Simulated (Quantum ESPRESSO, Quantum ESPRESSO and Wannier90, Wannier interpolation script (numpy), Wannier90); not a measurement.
# Ta: Hall response along the path from bcc to fcc

Aim: follow the Hall response of Ta as the cell is stretched from bcc to fcc at fixed volume.

Calculated with Quantum ESPRESSO and Wannier90; PBE, plane waves, spinors with spin–orbit coupling; Wannier interpolation.

## Step 1: The starting structure

The structure is cubic, space group Im-3m (No. 229). The conventional cell has a = 3.302 Å, b = 3.302 Å, c = 3.302 Å, α = 90.00°, β = 90.00°, γ = 90.00°. Ta has 8 Ta at 2.86 Å nearest. body-centred tetragonal cell at the summed volumes of the elements.

Body-centred tetragonal cell at the summed volumes of the elements.

 

## Step 2: The state with spin–orbit coupling, Quantum ESPRESSO

Without spin–orbit coupling the spin Hall conductivity of a non-magnetic crystal vanishes, so the run uses two-component states. It also sets the energy scale for the windows of the Wannier step.

The input, scf.in:

```
&control
  calculation = 'scf', prefix = 'w', outdir = './tmp', pseudo_dir = './pseudo'
/
&system
  ibrav = 0, nat = 1, ntyp = 1
  ecutwfc = 49
  occupations = 'smearing', smearing = 'fd', degauss = 0.003675
  nbnd = 29
  noncolin = .true., lspinorb = .true.
/
&electrons
  conv_thr = 1e-09, mixing_beta = 0.4, mixing_mode = 'plain', electron_maxstep = 100
/
CELL_PARAMETERS angstrom
 -1.65096362 1.65096362 1.65096362
 1.65096362 -1.65096362 1.65096362
 1.65096362 1.65096362 -1.65096362
ATOMIC_SPECIES
 Ta 1.0 Ta.upf
ATOMIC_POSITIONS crystal
 Ta 0.00000000 0.00000000 0.00000000
K_POINTS automatic
 9 9 9 0 0 0
```

The run is started by

```bash
$ OMP_NUM_THREADS=1 mpirun -n 4 pw.x -nk 4 -in scf.in > scf.out
```

Output:

```text
[excerpt: banner, timings and solver notes left out]
Program PWSCF v.7.5 starts
     bravais-lattice index     =            0
     lattice parameter (alat)  =       5.4038  a.u.
     unit-cell volume          =     121.4700 (a.u.)^3
     number of atoms/cell      =            1
     number of atomic types    =            1
     number of electrons       =        13.00
     number of Kohn-Sham states=           29
[...]
Called by electrons:
     Called by c_bands:
     Called by *egterg:
     Called by h_psi:
                                        0.00s GPU  (     324 calls)
     General routines
     Parallel routines
=------------------------------------------------------------------------------=
   JOB DONE.
=------------------------------------------------------------------------------=
=------------------------------------------------------------------------------=
   JOB DONE.
=------------------------------------------------------------------------------=
[key lines of the parts left out:]
!    total energy              =    -130.46622881 Ry
the Fermi energy is    18.5005 ev
convergence has been achieved in   8 iterations
```

Run time: 4.9 s. Hardware: 4 MPI ranks of Arm Neoverse V2, shared host; 19 s of CPU time.

This step gave:

```
Fermi energy : 18.50 eV
```

The run, held to time reversal, converged; its Fermi energy lies at 18.50 eV on this program's zero.

## Step 3: Non-self-consistent run

This interface needs every point of a uniform mesh, without symmetry, and many empty states for the outer window.

The input, nscf.in:

```
&control
  calculation = 'nscf', prefix = 'w', outdir = './tmp', pseudo_dir = './pseudo', verbosity = 'low'
/
&system
  ibrav = 0, nat = 1, ntyp = 1
  ecutwfc = 49
  occupations = 'smearing', smearing = 'fd', degauss = 0.003675
  nbnd = 46
  noncolin = .true., lspinorb = .true.
  nosym = .true., noinv = .true.
/
&electrons
  conv_thr = 1e-09, mixing_beta = 0.4, mixing_mode = 'plain', electron_maxstep = 100, diago_full_acc = .true.
/
CELL_PARAMETERS angstrom
 -1.65096362 1.65096362 1.65096362
 1.65096362 -1.65096362 1.65096362
 1.65096362 1.65096362 -1.65096362
ATOMIC_SPECIES
 Ta 1.0 Ta.upf
ATOMIC_POSITIONS crystal
 Ta 0.00000000 0.00000000 0.00000000
K_POINTS crystal
216
 0.0000000000 0.0000000000 0.0000000000 0.00462963
 0.0000000000 0.0000000000 0.1666666667 0.00462963
 0.0000000000 0.0000000000 0.3333333333 0.00462963
 ... (the rest of the uniform mesh)
```

The run is started by

```bash
$ OMP_NUM_THREADS=1 mpirun -n 4 pw.x -nk 4 -in nscf.in > nscf.out
```

Output:

```text
[excerpt: banner, timings and solver notes left out]
[banner, memory and clock lines left out]
     bravais-lattice index     =            0
     lattice parameter (alat)  =       5.4038  a.u.
     unit-cell volume          =     121.4700 (a.u.)^3
     number of atoms/cell      =            1
     number of atomic types    =            1
     number of electrons       =        13.00
     number of Kohn-Sham states=           46
     kinetic-energy cutoff     =      49.0000  Ry
     charge density cutoff     =     196.0000  Ry
[...]
Dense  grid:     5481 G-vectors     FFT dimensions: (  25,  25,  25)
     The potential is recalculated from file :
     ./tmp/w.save/charge-density
     Starting wfcs are   20 randomized atomic wfcs +   26 random wfcs
     Band Structure Calculation
     End of band structure calculation
     Number of k-points >= 100: set verbosity='high' to print the bands.
     the Fermi energy is    18.4125 ev
     (compare with:    18.5005 eV, computed in scf)
     XML data file, pseudopotentials, collected wavefunctions
                                        0.00s GPU  (    2033 calls)
                                        0.00s GPU  (    2033 calls)
```

Run time: 36 s. Hardware: 4 MPI ranks; 2.4 min of CPU time.

## Step 4: Overlaps, projections and spin matrices

Overlaps between neighbouring points give spreads and the position operator; the spin matrices serve the spin current.

The input, pw2wan.in:

```
&inputpp
  outdir = './tmp', prefix = 'w', seedname = 'w'
  write_mmn = .true., write_amn = .true., write_spn = .true., spn_formatted = .true.
/
```

The run is started by

```bash
$ OMP_NUM_THREADS=1 mpirun -n 4 pw2wannier90.x -in pw2wan.in > pw2wannier90.out
```

Output:

```text
[excerpt: banner, timings and solver notes left out]
[banner, memory and clock lines left out]
     Reading nscf_save data
     ./tmp/w.save/
     IMPORTANT: XC functional enforced from input :
     Exchange-correlation= PBE
                           (   1   4   3   4   0   0   0)
     Any further DFT definition will be discarded
     Please, verify this is what you really want
     Reading collected, re-writing distributed wavefunctions
      Spin CASE ( non-collinear )
  Wannier mode is: standalone
  -----------------
  *** Reading nnkp
  -----------------
[...]
0.000000    0.000000    0.000000  1  1  1    1.000000
[... cut ...]
  *** Compute  A projections
  Number of local k points =      216
  AMN calculated
  ---------------
  *** Compute  M
  ---------------
  Number of local k points =      216
  MMN calculated
  ------------------
  *** Compute  Spin
  ------------------
  Number of local k points =      216
  SPIN calculated
  *** Orbital terms are not computed
  *** SHC terms are not computed
  ----------------
  *** Write bands
  ----------------
  *** Plot info is not printed
  *** Parity info is not printed
  ------------
  *** Stop pp
  ------------
     Internal routines:
     Internal routines:
```

The job ended after 15 s (4 MPI ranks).

## Step 5: Wannier90

The subspace is chosen for smoothness across the zone with the frozen states kept; with no localisation steps the functions are the projections of the trial orbitals on that subspace.

The input, w.win:

```
num_wann = 18
num_bands = 38
exclude_bands = 1-8
dis_win_max = 58.68
dis_froz_max = 21.5
dis_num_iter = 100
dis_conv_tol = 1e-7
dis_mix_ratio = 0.8
num_iter = 0
conv_tol = 1e-6
conv_window = 4
num_print_cycles = 50
guiding_centres = true
spinors = true
spn_formatted = true
write_u_matrices = true
begin projections
f=0.000000,0.000000,0.000000:s;p;d
end projections
begin unit_cell_cart
ang
 -1.65096362 1.65096362 1.65096362
 1.65096362 -1.65096362 1.65096362
 1.65096362 1.65096362 -1.65096362
end unit_cell_cart
begin atoms_frac
Ta 0.00000000 0.00000000 0.00000000
end atoms_frac
mp_grid = 6 6 6
begin kpoints
 0.0000000000 0.0000000000 0.0000000000
 0.0000000000 0.0000000000 0.1666666667
 0.0000000000 0.0000000000 0.3333333333
 ... (the rest of the uniform mesh)
end kpoints
```

The run is started by

```bash
$ OMP_NUM_THREADS=1 mpirun -n 4 wannier90.x w > wannier90.out
```

Output:

```text
[excerpt: banners, tables of k-points and intermediate centres left out]
                                    SYSTEM
                                    ------
                              Lattice Vectors (Ang)
                    a_1    -1.650964   1.650964   1.650964
                    a_2     1.650964  -1.650964   1.650964
                    a_3     1.650964   1.650964  -1.650964
                   Unit Cell Volume:      18.00000  (Ang^3)
                        Reciprocal-Space Vectors (Ang^-1)
                    b_1    -0.000000   1.902884   1.902884
[...]
 All done: wannier90 exiting
```

This step gave:

```
gauge-invariant spread : 17.96 Å²
diagonal spread        : 0.003709 Å²
off-diagonal spread    : 12.87 Å²
total spread           : 30.83 Å²
```

Interpolated by postw90 (geninterp) along a path through the zone, the model misses the run's bands near the Fermi energy by 18 meV r.m.s. (59 meV at most).

## Step 6: Berry-phase sums

Now the model is summed over the zone. Several meshes show the convergence; the finer ones use the symmetry of the state to skip equivalent points.

A script takes Wannier90's subspace and gauge as they are, with no iterations of its own, and reads the exact spin matrices. Pairs of states closer than 0.02 eV are damped in the spin and orbital sums (the key broadening serves the optics alone). Meshes are rounded to multiples of the Wannier mesh, and the results are averaged over the point group, which imposes its zeros and equalities. 

The input, berry.in:

```
seed = w
model = wannier90
reduce_mesh = true
fermi_energy = 18.50045
temperature = 300
threads = 4
electrons = 5
meshes = 42 42 42  90 90 90  132 132 132
outer_window = 10.37 58.68
frozen_window = 10.37 21.5
broadening = 0.2
```

The run is started by

```bash
$ python berry.py berry.in
```

Output:

```text
Wannier interpolation of Berry-phase quantities

 bands 38, functions 18, k-points 216 (6 6 6), neighbours 12
 states in the outer window: 32 to 36; frozen: 4 to 10
 subspace: Omega_I = 17.9554 A^2 [...]; least singular value of the projections 3.56e-02; [...]; share on the trial orbitals 0.9625
 total spread 30.8254 A^2
   n      centre (A)                     spread (A^2)
   1    0.0000    0.0000    0.0000     2.2100
   2    0.0000    0.0000    0.0000     2.2100
   3    0.0000    0.0000    0.0000     2.4142
   4    0.0000    0.0000    0.0000     2.4142
   5    0.0000    0.0000    0.0000     2.4144
   6    0.0000    0.0000    0.0000     2.4144
[...]
sums are averaged over 96 operations of the point group (48 with time reversal)
 Fermi level of the model for 5 electrons at 300 K: 18.4330 eV (-67 meV from the typed one)
 model ready after 3 s

 anomalous Hall conductivity at the Fermi level (S/cm)
   mesh            T = 0: yz          zx          xy    |  T: yz          zx          xy       seconds   points summed
   42   42   42          0.0         0.0         0.0  |         0.0         0.0         0.0       9.4     74088
   90   90   90          0.0         0.0         0.0  |         0.0         0.0         0.0       3.4     25920
  132  132  132          0.0         0.0         0.0  |         0.0         0.0         0.0       9.0     70848
 mesh 42 42 42: spin Hall z:xy x:yz y:zx    -119.7    -119.7    -119.7; orbital    4118.9    4118.9    4118.9; Nernst   0.000   0.000   0.000
 mesh 90 90 90: spin Hall z:xy x:yz y:zx    -118.8    -118.8    -118.8; orbital    4118.9    4118.9    4118.9; Nernst   0.000   0.000   0.000
 mesh 132 132 132: spin Hall z:xy x:yz y:zx    -119.6    -119.6    -119.6; orbital    4118.7    4118.7    4118.7; Nernst   0.000   0.000   0.000
 largest part removed by the averaging on the shifted mesh 42 42 42 (noise of model and mesh): ahc 0, shc 9, ohc 10

 at the Fermi level, T = 300 K: states below 5.000, density of states 1.326 /eV a cell
[...]
plasma energies xx yy zz (eV):    8.695    8.695    8.695
[...]
spin Hall conductivity ((hbar/e) S/cm); rows current, columns field
   x         0.0        0.0        0.0
             0.0        0.0     -119.6
             0.0      119.6        0.0
   y         0.0        0.0      119.6
             0.0        0.0        0.0
          -119.6        0.0        0.0
   z         0.0     -119.6        0.0
           119.6        0.0        0.0
             0.0        0.0        0.0
 orbital (atom-centred) Hall conductivity ((hbar/e) S/cm); rows current, columns field
   x         0.0        0.0        0.0
             0.0        0.0     4118.7
             0.0    -4118.7        0.0
   y         0.0        0.0    -4118.7
             0.0        0.0        0.0
          4118.7        0.0        0.0
   z         0.0     4118.7        0.0
         -4118.7        0.0        0.0
             0.0        0.0        0.0
[...]
done after 25 s
```

The job ended after 25 s (4 threads; peak memory 0.34 GiB).

Counting electrons on the dense mesh moves the Fermi energy by -67 meV from the typed one; the mesh and smearing of the self-consistent run and the miss of the model all enter. All sums of the script use the moved value.

The model follows the run's bands within 1.5 eV of the Fermi energy to 18 meV r.m.s. and 59 meV at worst, inside the 50 and 400 meV that were set as limits.

On the meshes from coarse to fine the spin Hall component z:xy at 300 K reads -120, -119 and -120 (hbar/e) S/cm. The last step changes it by under 1 %, so at the Fermi energy the sum has settled for this model.

T = 300 K, mesh [132, 132, 132]. Table of spin Hall conductivity, z:xy = x:yz = y:zx by shift of the Fermi energy, zero at the neutral filling:

```
shift of the Fermi energy (eV)  spin Hall conductivity, z:xy = x:yz = y:zx ((hbar/e) S/cm)
                         -1.50                                                         563
                         -1.40                                                         511
                         -1.30                                                         286
                         -1.20                                                        40.1
                         -1.10                                                        -163
                         -1.00                                                        -255
                         -0.90                                                        -276
                         -0.80                                                        -296
                         -0.65                                                        -368
                         -0.55                                                        -463
                         -0.45                                                        -415
                         -0.35                                                        -228
                         -0.25                                                        -125
                         -0.15                                                        -102
                         -0.05                                                        -109
                          0.00                                                        -120
                          0.05                                                        -133
                          0.15                                                        -172
                          0.25                                                        -229
                          0.35                                                        -309
                          0.45                                                        -420
                          0.55                                                        -578
                          0.65                                                        -780
                          0.80                                                        -931
                          0.90                                                       -1001
                          1.00                                                       -1062
                          1.10                                                       -1074
                          1.20                                                       -1034
                          1.30                                                        -994
                          1.40                                                        -964
                          1.50                                                        -938
```

## Step 7: Self-consistent run, Quantum ESPRESSO

The next member (c/a = 1.059) is run with the same steps, on meshes that follow the cell.

The cell differs from the one that the last finished run ended in (α 109.5 → 111.1°, β 109.5 → 111.1°, γ 109.5 → 106.3°; other edges change by under 0.2 %).

Changes to scf.in since step 2:

```diff
@@ -14,5 +14,5 @@
 CELL_PARAMETERS angstrom
- -1.65096362 1.65096362 1.65096362
- 1.65096362 -1.65096362 1.65096362
- 1.65096362 1.65096362 -1.65096362
+ -1.61962754 1.61962754 1.71546636
+ 1.61962754 -1.61962754 1.71546636
+ 1.61962754 1.61962754 -1.71546636
 ATOMIC_SPECIES
```

The run is started by

```bash
$ OMP_NUM_THREADS=1 mpirun -n 4 pw.x -nk 4 -in scf.in > scf.out
```

Output:

```text
[excerpt: banner, timings and solver notes left out]
[banner, memory and clock lines left out]
     bravais-lattice index     =            0
     lattice parameter (alat)  =       5.4078  a.u.
     unit-cell volume          =     121.4700 (a.u.)^3
     number of atoms/cell      =            1
     number of atomic types    =            1
     number of electrons       =        13.00
     number of Kohn-Sham states=           29
[...]
The total energy is F=E-TS. E is the sum of the following terms:
     one-electron contribution =     -16.88203138 Ry
     hartree contribution      =      14.68589687 Ry
     xc contribution           =     -29.70603523 Ry
     ewald contribution        =     -98.56244693 Ry
     convergence has been achieved in   7 iterations
     XML data file, charge density, pseudopotentials, collected wavefunctions
                                        0.00s GPU  (     622 calls)
                                        0.00s GPU  (     622 calls)
[key lines of the parts left out:]
!    total energy              =    -130.46563928 Ry
the Fermi energy is    18.4803 ev
```

It took 8.5 s on 4 MPI ranks; 34 s of CPU time.

Read from the output:

- Fermi energy: 18.48 eV

The run, held to time reversal, converged; its Fermi energy lies at 18.48 eV on this program's zero.

## Step 8: Wannier90

Wannier90 is run for this member, with no localisation steps.

Changes to w.win since step 5:

```diff
@@ -3,4 +3,4 @@
 exclude_bands = 1-8
-dis_win_max = 58.68
-dis_froz_max = 21.5
+dis_win_max = 58.55
+dis_froz_max = 21.48
 dis_num_iter = 100
@@ -21,5 +21,5 @@
 ang
- -1.65096362 1.65096362 1.65096362
- 1.65096362 -1.65096362 1.65096362
- 1.65096362 1.65096362 -1.65096362
+ -1.61962754 1.61962754 1.71546636
+ 1.61962754 -1.61962754 1.71546636
+ 1.61962754 1.61962754 -1.71546636
 end unit_cell_cart
```

The run is started by

```bash
$ OMP_NUM_THREADS=1 mpirun -n 4 wannier90.x w > wannier90.out
```

Output:

```text
[excerpt: banners, tables of k-points and intermediate centres left out]
                                    SYSTEM
                                    ------
                              Lattice Vectors (Ang)
                    a_1    -1.619628   1.619628   1.715466
                    a_2     1.619628  -1.619628   1.715466
                    a_3     1.619628   1.619628  -1.715466
                   Unit Cell Volume:      18.00000  (Ang^3)
                        Reciprocal-Space Vectors (Ang^-1)
                    b_1    -0.000000   1.939701   1.831334
[...]
 All done: wannier90 exiting
```

Wannier90's subspace iteration was stopped at its cap, which is common practice; the check of the interpolation is the first test of the model.

Numbers from this step:

```yaml
gauge_invariant_spread: 17.91 Å²
diagonal_spread: 0.002645 Å²
off_diagonal_spread: 12.88 Å²
total_spread: 30.79 Å²
```

Interpolated by postw90 (geninterp) along a path through the zone, the model misses the run's bands near the Fermi energy by 13 meV r.m.s. (39 meV at most).

[end of part 1 of 2]

[Logs and program files are shortened in this print: banners, set-up blocks, solver, clock and traceback lines can be left out without a mark of their own.]

[Logs are printed without paths, hosts, clocks, repeated set-up lines and the standing remarks that a program may print on its own settings, such as how far it seeks lower states.]

[Hosts, paths, dates, database ids (printed as entryN), source tags and the programs' standing remarks are cut or masked in the printed files.]

[Where a cell is said to come from a database of computed structures, the database is the Materials Project.]

[Lattice constants of own cells that a recipe calls measured were typed without a cited source.]
